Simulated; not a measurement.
# Electron–phonon scattering in Ag-Au-Ag stack of (111) layers

Aim: how strongly do electrons couple to phonons in Ag-Au-Ag stack of (111) layers, and what resistivity does that give?

Calculated with an electronic-structure code; DFT PBE, scalar-relativistic, plane waves, PAW; PAW set soft_1.

**1. Set-up**

The cell holds 3 atoms: 2 Ag and 1 Au. Its edges and angles: a = 2.885 Å, b = 2.885 Å, c = 15.711 Å, α = 90.0°, β = 90.0°, γ = 120.0°. Vacuum lies along c.

**2. Relaxing cell and atoms**

The structure is brought to rest under this functional.

Input file input.yaml:

```yaml
crystal:
  lattice:
    - [2.885, 0.0, 0.0]
    - [-1.4425, 2.49848, 0.0]
    - [0.0, 0.0, 15.71118]
  atoms:
    - { symbol: Ag, position: [0.0, 0.0, 0.35006923] }
    - { symbol: Au, position: [0.33333333, 0.66666667, 0.5] }
    - { symbol: Ag, position: [0.66666667, 0.33333333, 0.64993077] }
  periodic: [true, true, false]
kpoints:
  mp_grid: { grid: [12, 12, 1] }
hamiltonian:
  xc: pbe
  pseudopotentials: { kind: paw, paw: { folder: soft_1 } }
scf:
  occupations: { method: gaussian, width: 0.1 }
output:
  forces: true
  stress: true
  eigenvalues: true
  write_density: true
  write_potential: true
  elf: true
  volumetric_format: npy
relax:
  adjacent_minimum: "off"
  f_tol: 0.005
  max_steps: 80
  cell: { stress_2d_tol: 0.02 }
```

On the command line:

```console
$ dft run input.yaml --threads 8 --pin off --max-ram 20480MiB --backend cpu --events-out ev --progress --plain --runs-dir out
```

Numbers of over 12 decimals in the logs are rounded to 6 here.

What it wrote:

```text
Warning: crystal.periodic: the lattice vector that does not repeat stood 0.000° off the slab's normal, 15.711 Å along it as the deck builds it. The run solves the slab on a vector along the normal, 33.222 Å long, with every atom where it was (on the deck's vector they left 11.00 Å outside them, and the widest stretch free of ions among them is 2.36 Å). A fractional position that the run reports is one of the run's ce [...]
crystal.periodic: the lattice vector that does not repeat stood 0.000° off the slab's normal, 15.711 Å along it as the deck builds it. The run solves the slab on a vector along the normal, 33.222 Å long, with every atom where it was (on the deck's vector they left 11.00 Å outside them, and the widest stretch free of ions among them is 2.36 Å). A fractional position that the run reports is one of the run's cell, which [...]
Engine: dft, aarch64-unknown-linux-gnu
Pseudopotentials: kind: paw
Pseudopotential: Ag, paw, valence charge 19, recommended cutoff 420 eV (normal), soft_1/Ag.paw
Pseudopotential: Au, paw, valence charge 19, recommended cutoff 420 eV (normal), soft_1/Au.paw
Functional definition: PBE
  parameter kappa = 0.804
  parameter beta = 0.066725
  exchange = pbe_x(kappa = kappa, mu = beta*pi^2/3)
  correlation = pbe_c(beta = beta)
Crystal: 3 atoms, lattice volume = 239.471 Å³
Basis set: ecut = 420 eV, 4635 PW (Γ), exchange–correlation on 40×40×450 points (8 copies of the dense FFT grid, shifted against one another)
Bands: 35, of which v1, the nominal top of the filled ones, is band 29 counted from 1 (28 counted from 0)
Symmetry: 12 space group operations
Space group: P-3m1 (ITA 164), of the structure as read, at distance tolerance 6.2e-5 Å
k-points: 19 of 144
Non-local potential: Ag, projectors of the file, l = 0: 3, l = 1: 2, l = 2: 2, l = 3: 1
Non-local potential: Au, projectors of the file, l = 0: 3, l = 1: 2, l = 2: 2, l = 3: 1
PAW form: soft (Blöchl's): semilocal exchange-correlation on the pseudo side does not see the compensation charge
PAW one-centre angular grid: Ag, 590 points (default); XC on 64 Gauss nodes
PAW one-centre angular grid: Au, 590 points (default); XC on 64 Gauss nodes
Initial density: superposition of atomic densities (neutral atoms: chi_scale 0, normalization atom)
Initial wavefunctions: pseudopotential atomic-orbital guess
Functional: x = pbe(κ = 0.804, μ = 0.219515), c = pbe(β = 0.066725)
SCF iter   1: F=—  HF=-28332.341734 eV  |F-HF|=—  |Δ(HF+E_count)|=         —  Δρ=2.97e-2  dr2=2.53e0  ethr=3.10e-3  ⟨swp⟩=15.1  Hψ=4922  notcnv=0  defer=3
preconditioner: auto → LDOS  [metal: Δε(μ)=0.090 eV  Ē_g=8.769 eV  σ=0.100 eV  W_gap=0.41  n_scr=22 (ndim 8)  ℏωp=13.8 eV  f_vac=0.742  D(μ)=1.67/eV (n_scr^D=10)  β→1.0]
SCF iter   2: F=—  HF=-28332.310910 eV  |F-HF|=—  |Δ(HF+E_count)|=   3.08e-2  Δρ=3.31e-2  dr2=2.13e0  ethr=3.10e-3  ⟨swp⟩=3.2  Hψ=1836  notcnv=0  defer=29
SCF iter   3: F=—  HF=-28331.707907 eV  |F-HF|=—  |Δ(HF+E_count)|=   6.03e-1  Δρ=3.67e-3  dr2=7.25e-2  ethr=3.10e-3  ⟨swp⟩=3.1  Hψ=1532  notcnv=0  defer=30
SCF iter   4: F=—  HF=-28331.714274 eV  |F-HF|=—  |Δ(HF+E_count)|=   6.37e-3  Δρ=2.50e-3  dr2=2.16e-2  ethr=1.27e-4  ⟨swp⟩=3.4  Hψ=1633  notcnv=0  defer=30
SCF iter   5: F=—  HF=-28331.710713 eV  |F-HF|=—  |Δ(HF+E_count)|=   3.56e-3  Δρ=8.56e-4  dr2=6.59e-3  ethr=3.79e-5  ⟨swp⟩=2.8  Hψ=1256  notcnv=0  defer=30
SCF iter   6: F=—  HF=-28331.710266 eV  |F-HF|=—  |Δ(HF+E_count)|=   4.47e-4  Δρ=5.66e-4  dr2=8.96e-4  ethr=1.16e-5  ⟨swp⟩=3.1  Hψ=1384  notcnv=0  defer=30
SCF iter   7: F=—  HF=-28331.710056 eV  |F-HF|=—  |Δ(HF+E_count)|=   2.10e-4  Δρ=1.84e-4  dr2=5.12e-5  ethr=1.57e-6  ⟨swp⟩=3.7  Hψ=1489  notcnv=0  defer=30
SCF iter   8: F=—  HF=-28331.710052 eV  |F-HF|=—  |Δ(HF+E_count)|=   4.28e-6  Δρ=1.06e-4  dr2=1.71e-5  ethr=8.98e-8  ⟨swp⟩=3.3  Hψ=1501  notcnv=0  defer=30
SCF iter   9: F=—  HF=-28331.710047 eV  |F-HF|=—  |Δ(HF+E_count)|=   4.94e-6  Δρ=2.80e-5  dr2=1.10e-6  ethr=3.00e-8  ⟨swp⟩=3.2  Hψ=1470  notcnv=0  defer=30
SCF iter  10: F=—  HF=-28331.710047 eV  |F-HF|=—  |Δ(HF+E_count)|=   4.71e-8  Δρ=6.20e-6  dr2=1.46e-7  ethr=1.94e-9  ⟨swp⟩=2.9  Hψ=1338  notcnv=0  defer=30
iter 11 did not close the SCF: its close was put off until two iterations running show no level that it waits for move by more than its bar (scf_convergence_deferred on its scf_iter line)
SCF iter  11: F=-28331.710047 eV  HF=-28331.710047 eV  |F-HF|=6.04e-10  |Δ(HF+E_count)|=   1.94e-9  Δρ=1.50e-6  dr2=6.03e-9  ethr=1.75e-10  ⟨swp⟩=27.8  Hψ=7482  notcnv=0
iter 12 did not close the SCF: its close was put off until two iterations running show no level that it waits for move by more than its bar (scf_convergence_deferred on its scf_iter line)
SCF iter  12: F=-28331.710047 eV  HF=-28331.710047 eV  |F-HF|=2.38e-9  |Δ(HF+E_count)|=   1.70e-9  Δρ=2.88e-7  dr2=1.83e-10  ethr=1.06e-11  ⟨swp⟩=11.9  Hψ=5337  notcnv=0
SCF iter  13: F=-28331.710047 eV  HF=-28331.710047 eV  |F-HF|=1.38e-10  |Δ(HF+E_count)|=   2.26e-9  Δρ=1.56e-7  dr2=4.59e-11  ethr=1.00e-12  ⟨swp⟩=10.5  Hψ=4930  notcnv=0
SCF 1 converged in 13 iterations: F = -28331.710047 eV  dr2 = 4.59e-11
  greatest PAW one-centre occupation: 1.001 electrons in one spin orbital (limit 2), on the Ag atom at site 2 (counted from 0), in its partial waves of l = 0
relax step   1: F+E_penalty+E_count = -28331.71004706 eV  Δ(F+E_penalty+E_count) = +0.000e0 eV  max|allowed force component| = 3.414e-1 eV/Å  Δτ_max = 0.0000 Å  P = +1.375 N/m  Ω = 239.471 Å³  fix = [c, alpha, beta]  reactions: c +0.000 N/m  (13 SCF iters, dr2 threshold 1.00e-7 eV, accepted)
Crystal: 3 atoms, lattice volume = 241.477 Å³
Basis set: ecut = 420 eV, 4707 PW (Γ), exchange–correlation on 40×40×450 points (8 copies of the dense FFT grid, shifted against one another)
Initial density: handed on by an earlier stage of this run
Initial wavefunctions: those handed on with the density
iter 1 solved again at ethr=6.75e-5 eV; its pass at ethr=3.10e-3 eV (dr2=3.85e-2 eV) is discarded
SCF iter   1: F=—  HF=-28331.745812 eV  |F-HF|=—  |Δ(HF+E_count)|=         —  Δρ=3.99e-3  dr2=3.73e-2  ethr=6.75e-5  ⟨swp⟩=2.9  Hψ=4921  notcnv=0
preconditioner: auto → LDOS  [insulator: Δε(μ)=0.188 eV  Ē_g=8.955 eV  σ=0.100 eV  W_gap=0.76  n_scr=22 (ndim 8)  ℏωp=13.7 eV  f_vac=0.733  D(μ)=1.11/eV (n_scr^D=8)  ε∞_Penn≈3.3  β→1.0]
SCF iter   2: F=—  HF=-28331.747938 eV  |F-HF|=—  |Δ(HF+E_count)|=   2.13e-3  Δρ=3.03e-3  dr2=5.70e-2  ethr=6.54e-5  ⟨swp⟩=2.8  Hψ=1354  notcnv=0
SCF iter   3: F=—  HF=-28331.737398 eV  |F-HF|=—  |Δ(HF+E_count)|=   1.05e-2  Δρ=9.15e-4  dr2=4.15e-3  ethr=6.54e-5  ⟨swp⟩=3.0  Hψ=1478  notcnv=0
[...]
SCF iter   5: F=—  HF=-28331.756239 eV  |F-HF|=—  |Δ(HF+E_count)|=   2.24e-5  Δρ=3.09e-5  dr2=3.60e-6  ethr=7.03e-8  ⟨swp⟩=3.1  Hψ=1412  notcnv=0
SCF iter   6: F=—  HF=-28331.756240 eV  |F-HF|=—  |Δ(HF+E_count)|=   7.72e-7  Δρ=1.81e-5  dr2=1.15e-6  ethr=6.31e-9  ⟨swp⟩=3.5  Hψ=1471  notcnv=0
iter 7 did not close the SCF: its close was put off until two iterations running show no level that it waits for move by more than its bar (scf_convergence_deferred on its scf_iter line)
SCF iter   7: F=-28331.756240 eV  HF=-28331.756240 eV  |F-HF|=1.96e-8  |Δ(HF+E_count)|=   1.10e-7  Δρ=6.56e-6  dr2=4.80e-8  ethr=5.26e-10  ⟨swp⟩=19.1  Hψ=7978  notcnv=0
iter 8 did not close the SCF: its close was put off until two iterations running show no level that it waits for move by more than its bar (scf_convergence_deferred on its scf_iter line)
SCF iter   8: F=-28331.756240 eV  HF=-28331.756240 eV  |F-HF|=1.45e-8  |Δ(HF+E_count)|=   8.06e-9  Δρ=1.63e-6  dr2=2.26e-9  ethr=8.43e-11  ⟨swp⟩=10.9  Hψ=5637  notcnv=0
SCF iter   9: F=-28331.756240 eV  HF=-28331.756240 eV  |F-HF|=6.18e-11  |Δ(HF+E_count)|=   1.52e-8  Δρ=3.02e-7  dr2=7.84e-11  ethr=3.96e-12  ⟨swp⟩=11.5  Hψ=5530  notcnv=0
SCF 3 converged in 9 iterations: F = -28331.756240 eV  dr2 = 7.84e-11
relax step   3: F+E_penalty+E_count = -28331.75624015 eV  Δ(F+E_penalty+E_count) = -1.949e-2 eV  max|allowed force component| = 1.405e-2 eV/Å  Δτ_max = 0.0191 Å  P = -1.444 N/m  Ω = 237.610 Å³  energy of the carried Pulay correction = +1.933e-4 eV  fix = [c, alpha, beta]  reactions: c -0.000 N/m  (9 SCF iters, dr2 threshold 3.00e-7 eV, accepted)
[...]
relax step   4: F+E_penalty+E_count = -28331.76187784 eV  Δ(F+E_penalty+E_count) = -5.638e-3 eV  max|allowed force component| = 7.536e-3 eV/Å  Δτ_max = 0.0150 Å  P = +0.196 N/m  Ω = 233.387 Å³  energy of the carried Pulay correction = +6.397e-4 eV  fix = [c, alpha, beta]  reactions: c +0.000 N/m  (8 SCF iters, dr2 threshold 3.00e-7 eV, accepted)
[...]
relax step   5: F+E_penalty+E_count = -28331.76191259 eV  Δ(F+E_penalty+E_count) = -3.475e-5 eV  max|allowed force component| = 5.809e-4 eV/Å  Δτ_max = 0.0008 Å  P = -0.009 N/m  Ω = 233.801 Å³  energy of the carried Pulay correction = +5.955e-4 eV  fix = [c, alpha, beta]  reactions: c -0.000 N/m  (5 SCF iters, dr2 threshold 4.43e-8 eV, accepted)
Initial wavefunctions: pseudopotential atomic-orbital guess (no wavefunctions were taken with the density)
iter 1 solved again at ethr=8.71e-7 eV; its pass at ethr=3.10e-3 eV (dr2=4.97e-4 eV) is discarded
SCF iter   1: F=—  HF=-28331.761313 eV  |F-HF|=—  |Δ(HF+E_count)|=         —  Δρ=3.21e-5  dr2=4.52e-7  ethr=8.71e-7  ⟨swp⟩=5.4  Hψ=7540  notcnv=0
eigensolver tolerance schedule: the retry pair's looser diagonalisation over-reported the residual by 1098.31 of it (diagonalisation noise at 0.45 of the residual, at the tolerance the schedule requests for it); recorded, not acted on — ethr = c·dr2/N_el stays at c = 1.0e-1
preconditioner: auto → LDOS  [insulator: Δε(μ)=0.281 eV  Ē_g=9.181 eV  σ=0.100 eV  W_gap=0.86  n_scr=22 (ndim 8)  ℏωp=14.0 eV  f_vac=0.733  D(μ)=1.04/eV (n_scr^D=8)  ε∞_Penn≈3.3  β→1.0]
SCF iter   2: F=—  HF=-28331.761293 eV  |F-HF|=—  |Δ(HF+E_count)|=   1.98e-5  Δρ=2.16e-5  dr2=8.93e-7  ethr=7.93e-10  ⟨swp⟩=4.8  Hψ=2106  notcnv=0
SCF iter   3: F=—  HF=-28331.761293 eV  |F-HF|=—  |Δ(HF+E_count)|=   2.87e-7  Δρ=9.93e-6  dr2=2.75e-7  ethr=7.93e-10  ⟨swp⟩=2.8  Hψ=1406  notcnv=0
SCF iter   4: F=—  HF=-28331.761293 eV  |F-HF|=—  |Δ(HF+E_count)|=   5.44e-8  Δρ=3.23e-6  dr2=2.12e-8  ethr=4.83e-10  ⟨swp⟩=2.8  Hψ=1142  notcnv=0
SCF iter   5: F=—  HF=-28331.761293 eV  |F-HF|=—  |Δ(HF+E_count)|=  7.75e-10  Δρ=4.90e-7  dr2=1.05e-9  ethr=3.71e-11  ⟨swp⟩=3.2  Hψ=1494  notcnv=0
SCF iter   6: F=—  HF=-28331.761293 eV  |F-HF|=—  |Δ(HF+E_count)|=  8.77e-10  Δρ=2.02e-7  dr2=1.16e-10  ethr=1.84e-12  ⟨swp⟩=3.3  Hψ=1401  notcnv=0
SCF iter   7: F=—  HF=-28331.761293 eV  |F-HF|=—  |Δ(HF+E_count)|=  9.28e-10  Δρ=7.57e-8  dr2=1.31e-11  ethr=1.00e-12  ⟨swp⟩=1.6  Hψ=818  notcnv=0
SCF iter   8: F=—  HF=-28331.761293 eV  |F-HF|=—  |Δ(HF+E_count)|=  5.09e-11  Δρ=5.65e-8  dr2=5.48e-12  ethr=1.00e-12  ⟨swp⟩=14.5  Hψ=5443  notcnv=0
SCF iter   9: F=-28331.761293 eV  HF=-28331.761293 eV  |F-HF|=5.82e-11  |Δ(HF+E_count)|=  5.46e-11  Δρ=1.93e-8  dr2=5.92e-13  ethr=1.00e-12  ⟨swp⟩=6.5  Hψ=3504  notcnv=0
SCF 6 converged in 9 iterations: F = -28331.761293 eV  dr2 = 5.92e-13
relax step   6: F+E_penalty+E_count = -28331.76129313 eV  Δ(F+E_penalty+E_count) = +6.195e-4 eV  max|allowed force component| = 5.902e-4 eV/Å  Δτ_max = 0.0000 Å  P = -0.006 N/m  Ω = 233.801 Å³  fix = [c, alpha, beta]  reactions: c -0.000 N/m  stress off target by 5.60e-3 N/m on what of the cell is left free  SCF on the basis re-selected at this cell (its energy is not comparable with the rows above)  (9 SCF iters)
basis re-selected at this cell: Δ(F+E_penalty+E_count) = +6.195e-4 eV, ΔP = +0.004 N/m vs the last step (what re-selecting the basis moved, of the pressure what is left beyond the Pulay correction that the steps carried, after the strain that the cell walked since its last selection, with what the two solves' SCF thresholds leave and, on support functions, any second-order correction that the steps lacked; it is no m [...]
SCF converged after 9 iterations
Free energy (F): -28331.761293 eV
Harris-Foulkes:  -28331.761293 eV  (|F-HF|=5.82e-11)
Internal energy: -28331.756106 eV  (E = F + TS)
E sigma→0 (E₀):  -28331.758700 eV
Entropy (-TS):   -0.005187 eV (-1.729 meV/atom)
Fermi energy:    -4.745756 eV
--- Per-component energies (eV) ---
  E_band       = -1984.506990
  E_kinetic    = 1512.964975
  E_local      = -251790.977545  (includes V_loc(G=0)·N_el)
  E_nonlocal   = 161.965301
  E_hartree    = 125096.258188
  E_xc         = -531.797704
  E_vxc        = -661.780691  (∫ρ·V_xc dr)
  E_paw        = -17643.840361  (= ΣΔE_a)
  E_vpaw       = -1399.197838  (= ΣTr[D̂ρ^β])
  E_aug_tail   = 0.002369  (compensation charges beyond the density's cutoff)
  E_ewald      = 114863.668670
  E_smearing   = -0.005187  (= −TS)
  E_closure    = -0.000000  (closes the sum)
  Σ components = -28331.761293   (vs F -28331.761293, Δ=0.00e0)
--- Forces (eV/Å), atoms counted from 1 ---
  atom   1  Ag     0.00000000     0.00000000    -0.00059018
  atom   2  Au     0.00000000    -0.00000000     0.00000000
  atom   3  Ag    -0.00000000    -0.00000000     0.00059018
  max |Σ_I F_I| component: 9.25e-18 eV/Å
--- 2D stress c σ (N/m, compression-positive) ---
       -0.005596       0.000000       0.000000
        0.000000      -0.005596       0.000000
        0.000000       0.000000      -0.000000
  P = ½ c Tr σ = -0.0056 N/m
--- Band table (eV; the first three rows and the last of 19) ---
  k-point 0: bands = [... 25 lower, -7.9087, -7.9087, -7.4021, -7.4021, -6.3763, -4.6328, -0.6899 (-0.6922°), -0.1592 (-0.1912°), ... 2 higher]
  k-point 1: bands = [... 25 lower, -8.0469, -7.9154, -7.4380, -7.4052, -6.1569, -4.2035, -0.5503 (-0.5524°), 0.0171 (-0.0156°), ... 2 higher]
  k-point 2: bands = [... 25 lower, -8.1827, -7.9425, -7.4185, -7.3093, -5.6489, -3.1882, -0.1267 (-0.1281°), 0.5450 (0.5102°), ... 2 higher]
  k-point 18: bands = [... 25 lower, -7.7797, -7.4229, -1.9075, -0.4523, -0.4523, 0.1540, 1.2007, 1.2007, ... 2 higher]
  ° read free of the cell's end (the report's vacuum.weakly_bound_levels)
--- Relaxed structure (5 steps of the walk, 5 accepted, 1 SCFs on fresh bases) ---
  F+E_penalty+E_count = -28331.76129313 eV   max|allowed force component| = 5.902e-4 eV/Å   (the final SCF, on the basis selected at the relaxed cell)
  cell:  # Å, volume = 233.8009 Å³
    - [2.850641, 0.0, 0]
    - [-1.425321, 2.468728, 0]
    - [0, 0, 33.222357]
  atoms:
    - { symbol: Ag, position: [-7.962410242874383e-18, 0, 0.160158] }
    - { symbol: Au, position: [0.333333, 0.666667, 0.236455] }
    - { symbol: Ag, position: [0.666667, 0.333333, 0.312752] }
```

The job ended after 14 s (8 threads of Arm Neoverse V1, shared host; peak memory 0.81 GiB; 1.7 min of CPU time).

The steps of the relaxation:

| step | energy less that of the first step (eV) | largest force component (eV/Å) | volume (Å³) |
| --- | --- | --- | --- |
| 1 | 0.0000 | 0.3414 | 239.47 |
| 2 | -0.0267 | 0.1043 | 241.48 |
| 3 | -0.0462 | 0.0141 | 237.61 |
| 4 | -0.0518 | 0.0075 | 233.39 |
| 5 | -0.0519 | 0.0006 | 233.80 |
| 6* | -0.0512 | 0.0006 | 233.80 |

Relaxation steps marked * repeat the geometry before them on a plane-wave basis chosen anew for their cell, so energy and pressure can jump there.

Forces are held to the 12 operations that the run works with; a distortion that breaks them can't arise in this run.

| cell as run | before | after | change |
| --- | --- | --- | --- |
| a (Å) | 2.885 | 2.851 | -1.2 % |
| b (Å) | 2.885 | 2.851 | -1.2 % |

The atoms that moved most (Å, along periodic axes as changes of fractional coordinates times the final cell, across vacuum about the mean position):

| atom | dx | dy | dz | length |
| --- | --- | --- | --- | --- |
| Ag3 | 0.000 | 0.000 | 0.179 | 0.179 |
| Ag1 | 0.000 | 0.000 | -0.179 | 0.179 |

The relaxed structure:

```xyz
3
Lattice="2.8506 0.0000 0.0000 -1.4253 2.4687 0.0000 0.0000 0.0000 33.2224" Properties=species:S:1:pos:R:3
Ag    0.0000    0.0000    5.3208
Au    0.0000    1.6458    7.8556
Ag    1.4253    0.8229   10.3904
```

Numbers from this step:

- metallic on mesh: yes
- gap on the k-mesh: 0 eV

ELF in the ca plane at fractional y = 0.000, with atoms of Ag within 0.2 Å of it. It is the smooth field of the valence electrons, not physical close to the nuclei.

Ten even steps from '0' (0.00) to '9' (0.75), each cell a mean:
```
00000000011246886322222211122222210000000000
00000000011234664212333321122222210000000000
00000000011222332223444422223332211000000000
00000000001222222223455432234432211000000000
00000000011222222223455432234432211000000000
00000000011223443212344321123322211000000000
00000000011235775322233221122222210000000000
00000000011246996422222211122222210000000000
```
Columns run along c (16.0 Å, from fractional 0.00 to 0.48 of the cell), rows up along a (2.9 Å). Atoms in or near the plane, at fractional coordinates: Ag at (0.16, 0.00).

Electrostatic potential energy in the ca plane at fractional y = 0.000, with atoms of Ag within 0.2 Å of it. With pseudopotentials it is smooth inside the atoms' cores, unlike the true potential.

Values in eV, 5 rows by 16 columns, each cell a mean:
```
  0   0   0  -1 -15 -26 -13  -4  -4  -2  -4  -2   0   0   0   0
  0   0   0   0  -5 -17  -5 -13 -13  -4 -16  -4   0   0   0   0
  0   0   0   0  -2  -5  -3 -18 -18  -6 -23  -6   0   0   0   0
  0   0   0  -1  -8 -25  -7  -9  -9  -4 -10  -3   0   0   0   0
  0   0   0  -1 -17 -21 -14  -3  -3  -2  -3  -2   0   0   0   0
```
Columns run along c (16.0 Å, from fractional 0.00 to 0.48 of the cell; values clipped at the 3rd and 97th percentile), rows up along a (2.9 Å). Atoms in or near the plane, at fractional coordinates: Ag at (0.16, 0.00).

Valence density in the ca plane at fractional y = 0.000, with atoms of Ag within 0.2 Å of it. It is the smooth field of the valence electrons, not physical close to the nuclei.

Ten steps, logarithmic in the rise over the least value, from '0' (0 e/Å³) to '9' (18 e/Å³), each cell a mean:
```
00000000000147997311111110011110000000000000
00000000000125665211222211112211000000000000
00000000000012332111344311123321000000000000
00000000000001111112344321134431000000000000
00000000000011221112344321134431000000000000
00000000000023553211233211122221000000000000
00000000000136886311122110111110000000000000
00000000000148997411111110011110000000000000
```
Columns run along c (16.0 Å, from fractional 0.00 to 0.48 of the cell), rows up along a (2.9 Å). Atoms in or near the plane, at fractional coordinates: Ag at (0.16, 0.00).

The relaxation ends with a largest force component of 5.9e-4 eV/Å.

(Part 1 of 4 ends here.)

[Logs are printed without paths, hosts, clocks, repeated set-up lines and the standing remarks that a program may print on its own settings, such as how far it seeks lower states.]

[Hosts, paths, dates, database ids (printed as entryN), source tags and the programs' standing remarks are cut or masked in the printed files.]
